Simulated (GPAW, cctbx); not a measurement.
# Bonding in Ba3HfO as X-rays see it

Aim: compute the bonding part of the density of Ba3HfO, find which reflections carry it, and see how it biases an ordinary refinement.

The start was made by putting kin elements into a known structure type; the compound need not exist, or be stable, in this form. All numbers below are calculated.

## Step 1: Find the equilibrium geometry

The density hangs on the geometry, so cell and atoms are relaxed first, with the symmetry held. The cutoff is set higher than for the density because stress converges slowly with plane waves.

Settings: GPAW 26.7.0, PBE, 900 eV, 4×4×4 k-points, Fermi–Dirac width 0.1 eV, BFGS to 0.03 eV/Å.

```text
cell
1.0
     5.305000000    0.000000000    0.000000000
     0.000000000    5.305000000    0.000000000
     0.000000000    0.000000000    5.305000000
Hf Ba O
1 3 1
Direct
0.000000000 0.000000000 0.000000000
0.500000000 0.500000000 0.000000000
0.500000000 0.000000000 0.500000000
0.000000000 0.500000000 0.500000000
0.500000000 0.500000000 0.500000000
```

```console
$ OMP_NUM_THREADS=1 mpirun -n 4 gpaw python run.py > gpaw.log
```

```text
BFGS:    0      -20.387500        0.819609
BFGS:    1      -20.415361        0.765425
BFGS:    2      -20.614942        0.137049
BFGS:    3      -20.622333        0.012549
cell  5.5153 5.5153 5.5153  90.00 90.00 90.00
volume 167.772 A^3, largest force 0.000 eV/A, largest stress 0.06 GPa
```

The cell moved far, while the k-mesh and basis were chosen for the start, so the final shape may be somewhat biased.

After 3 steps the volume has changed by +12.4 % and the energy by -0.235 eV; the largest stress left is 0.06 GPa. It took 80 s on 4 cores of Intel(R) Xeon(R) Platinum 8488C (Sapphire Rapids) (shared host), peak memory 1.2 GiB.

Relaxed structure: Pm-3m (no. 221), a = 5.5153 Å, b = 5.5153 Å, c = 5.5153 Å, α = 90.00°, β = 90.00°, γ = 90.00°.

| atom | mult. | x | y | z |
| --- | --- | --- | --- | --- |
| Hf1 | 1 | 0 | 0 | 0 |
| Ba1 | 3 | 1/2 | 1/2 | 0 |
| O1 | 1 | 1/2 | 1/2 | 1/2 |

## Step 2: Density and charge transfer

X-rays see the whole electron density, so the PAW density is rebuilt with its core regions. Subtracting spherical free atoms from the same code cancels the cores and leaves the deformation density Δρ, the part due to bonding.

Settings: PBE, 550 eV, 4×4×4 k-points, Fermi–Dirac width 0.1 eV; primitive cell of 5 atoms.

```console
$ OMP_NUM_THREADS=1 mpirun -n 4 gpaw python run.py > gpaw.log
```

```text
|iter:   1|       0s |  -22.587817 | +0.36 |       |
|iter:   2|       1s |  -22.107976 | -0.92 | -1.09 |
|iter:   3|       2s |  -20.425456 | -0.75 | -1.16 |
...
|iter:  10|       7s |  -20.284551c| -6.48 | -4.00c|
|iter:  11|       8s |  -20.284541c| -7.08 | -4.59c|
|iter:  12|       9s |  -20.284544c| -7.83c| -5.21c|
```

```text
grid (60, 60, 60)  electrons 248.000  moved by bonding 0.988 e
deformation density beyond 0.5 A of the nuclei: max 0.151, min -0.046 e/A^3
atom        x       y       z   Voronoi charge  moment
Hf1    0.0000  0.0000  0.0000      0.165       0.00
Ba2    0.5000  0.5000  0.0000      0.101       0.00
Ba3    0.5000  0.0000  0.5000      0.101       0.00
Ba4    0.0000  0.5000  0.5000      0.101       0.00
O 5    0.5000  0.5000  0.5000     -0.469       0.00
mean inner potential of superposed free atoms 18.885 V
total magnetic moment 0.000 muB
```

Deformation density in a plane through the shortest contact of the Ba atom at the origin, in 0.01 e/Å³ (clipped at ±99); x from -1.6 to 4.4 Å, y from 2.4 down to -2.4 Å:

```text
  0   0   0   0   0   0   0   0   0  -1  -1  -2  -1  -1   0   0
 -1  -1   0   0   1   0   0  -1  -1  -2  -2  -2  -2  -2  -1   0
 -2  -1   0   1   1   1   0  -1  -2  -2  -2  -2  -2  -2  -2  -1
 -2  -2   0   1   2   1   0  -2  -2   0   1   2   1   0  -2  -2
  0  -1   0   0  -1   0   0  -1   0   4   9  10   8   3   0  -1
  2   0   0  -3   .  -3   0   0   2   9  13   .  13   9   2   0
  3   0  -1   .   .   .  -1   0   2   9   .   .   .   9   2   0
  2   0   0  -3   .  -3   0   0   2   9  13   .  13   9   2   0
  0  -1   0   0  -1   0   0  -1   0   4   9  10   8   3   0  -1
 -2  -2   0   1   2   1   0  -2  -2   0   1   2   1   0  -2  -2
 -2  -1   0   1   1   1   0  -1  -2  -2  -2  -2  -2  -2  -2  -1
 -1  -1   0   0   1   0   0  -1  -1  -2  -2  -2  -2  -2  -1   0
  0   0   0   0   0   0   0   0   0  -1  -1  -2  -1  -1   0   0
```

Atoms in or within 0.15 Å of the plane: Ba (0.0, 0.0), O (2.8, 0.0) Å. Dots mark points within about 0.45 Å of a nucleus; large values next to them are atomic features.

O gains most (-0.47 e) and Hf loses most (+0.17 e); O is the most electronegative element, but the order of the others doesn't follow electronegativity. Such charges fall far short of formal ones, since overlapping free atoms already put density on their neighbours. Along the shortest contact from the Ba atom at the map's origin, Ba–O at 2.76 Å, Δρ is +0.02 e/Å³ at the midpoint and highest, +0.15, 2.11 Å from Ba (points within 0.5 Å of a nucleus left out): little sits at the middle, as in a polar contact, whose build-up shifts to the more electronegative atom. Point values carry grid noise of about 0.01 e/Å³. The run needed 12 iterations, 19 s.

## Step 3: From the density to structure factors

The Fourier components of Δρ, added to those of the free atoms, give the static X-ray structure factors; the Mott–Bethe relation turns them into the Fourier components V of the potential that fast electrons feel.

```text
static structure factors of the conventional cell: F in electrons, V (Mott-Bethe) in volts
   h  k  l      d  |F| table  |F| free   |F| DFT   change   |V| free  |V| DFT  change %
   0  1  0  5.5153     9.295     9.223     8.756   -0.466     1.016    0.629    -38.1
   0  1  1  3.8999    23.386    23.308    23.562    0.254     0.287    0.182    -36.7
   1  1  1  3.1843   199.615   199.659   199.106   -0.553     8.959    9.112      1.7
   0  2  0  2.7576   205.482   205.409   205.780    0.372     8.849    8.772     -0.9
   0  2  1  2.4665    10.684    10.627    10.243   -0.384     0.437    0.373    -14.6
   1  2  1  2.2516    21.440    21.278    21.469    0.191     0.377    0.351     -7.0
   0  2  2  1.9500   184.922   184.868   184.867   -0.000     6.558    6.558      0.0
   1  2  2  1.8384    11.347    11.198    11.265    0.068     0.295    0.302      2.1
   0  3  0  1.8384    11.347    11.198    11.251    0.054     0.295    0.300      1.7
   0  3  1  1.7441    19.933    19.753    19.839    0.086     0.353    0.346     -2.0
   1  3  1  1.6629   165.628   165.594   165.507   -0.087     5.017    5.024      0.1
   2  2  2  1.5921   170.611   170.549   170.471   -0.078     5.364    5.369      0.1
   0  3  2  1.5297    11.356    11.231    11.280    0.048     0.207    0.210      1.5
   1  3  2  1.4740    18.519    18.400    18.420    0.019     0.332    0.331     -0.3
```

The largest X-ray change is -0.55 e on 111, 0.3 % of |F|. For electrons V goes as (Z − F)/g², so a change of F counts against Z − F, which is small at low angle and wherever the atoms' terms cancel: |V| of 010 moves by -38.1 % (1.02 to 0.63 V) against -5.1 % in |F|. The tabulated Hartree–Fock atoms differ from the free DFT atoms by up to 0.18 e, so the choice of reference atom matters too.

## Step 4: Which functional?

The same geometry is run with other functionals, to see whether the bonding signal is larger than the spread between approximations. Free atoms are LDA for LDA and PBE otherwise; meta-GGAs and hybrids keep PBE cores. Any other changed setting is in the row's label.

```csv
run,ΔF 111 (e),ΔF 010 (e),ΔF 021 (e),q(O) (e),moved (e),time
PBE,-0.553,-0.466,-0.384,-0.469,0.988,19 s
LDA,-0.512,-0.460,-0.364,-0.464,0.938,21 s
r2SCAN,-0.655,-0.455,-0.398,-0.497,1.135,2.1 min
```

At the base's settings ΔF(111) spans -0.655 to -0.512 e, a spread of 26 % of the PBE value; over the three listed reflections the spread is at most 26 %, so the sign holds and the size hangs on the functional. Times are from shared hosts.

## Step 5: Refining ordinary atoms against data with bonding

Routine crystallography fits spherical atoms. To see the bias, intensities are simulated from tabulated atoms plus the DFT change ΔF, so that bonding alone can misfit (11066 reflections of the full sphere, merged to the counts below, to 0.4 Å, 1.5 % proportional noise plus counting noise, assumed isotropic U as listed, Δρ smeared by the mean U) and refined with cctbx over different ranges.

```csv
range,data,R1,GooF,U Hf1 (true 0.0023),U Ba1 (true 0.0026),U O1 (true 0.0048),largest shift (Å),"Δρ max, min (e/Å³)"
all data,329,0.0032,1.03,0.0023,0.0026,0.0048,0.0000,"0.46, -0.21"
"low resolution, d > 0.84",50,0.0034,1.47,0.0024,0.0026,0.0041,0.0000,"0.20, -0.16"
"high order, d < 0.75",261,0.0031,0.93,0.0023,0.0026,0.0049,0.0000,"0.29, -0.20"
"occupancies free, d > 0.7",78,0.0029,1.24,0.0023,0.0026,0.0053,0.0000,"0.17, -0.20"
```

With all data GooF is 1.03, diluted by the many high-angle data; the misfit shows at low resolution; the top residual peak lies 0.96 Å from O and 1.80 Å from Ba. No U is off by more than 3 s.u. at low resolution. Symmetry fixes every coordinate, so the shifts are zero by construction. With Hf1 held at 1 and the scale free, the other occupancies refine to Ba1 1.001(0.001) and O1 1.020(0.009), within three s.u. of full.

## Step 6: Answer

Bonding moves 0.99 e in the primitive cell of Ba3HfO and changes the structure factors of the conventional cell in the table above by at most 0.55 e (111, 0.3 %), and among reflections above 2 % of the strongest by up to 5.1 % (010). The shortest bond, Ba–O, has Δρ = +0.02 e/Å³ at its midpoint, low for a shared bond; with the charge transfer this is a polar contact. At the base's settings ΔF(111) spans -0.655 to -0.512 e, a spread of 26 % of the PBE value; over the three listed reflections the spread is at most 26 %, so the sign holds and the size hangs on the functional. With all data GooF is 1.03, diluted by the many high-angle data. Limits: static density, frozen cores, no spin–orbit coupling.

[Outputs are excerpts: Python notices, other lines and further rows are left out; steps that failed or that the build refused (PBEsol, TPSS) are not shown.]

[Logs are printed without paths, hosts, clocks, repeated set-up lines and the standing remarks that a program may print on its own settings, such as how far it seeks lower states.]
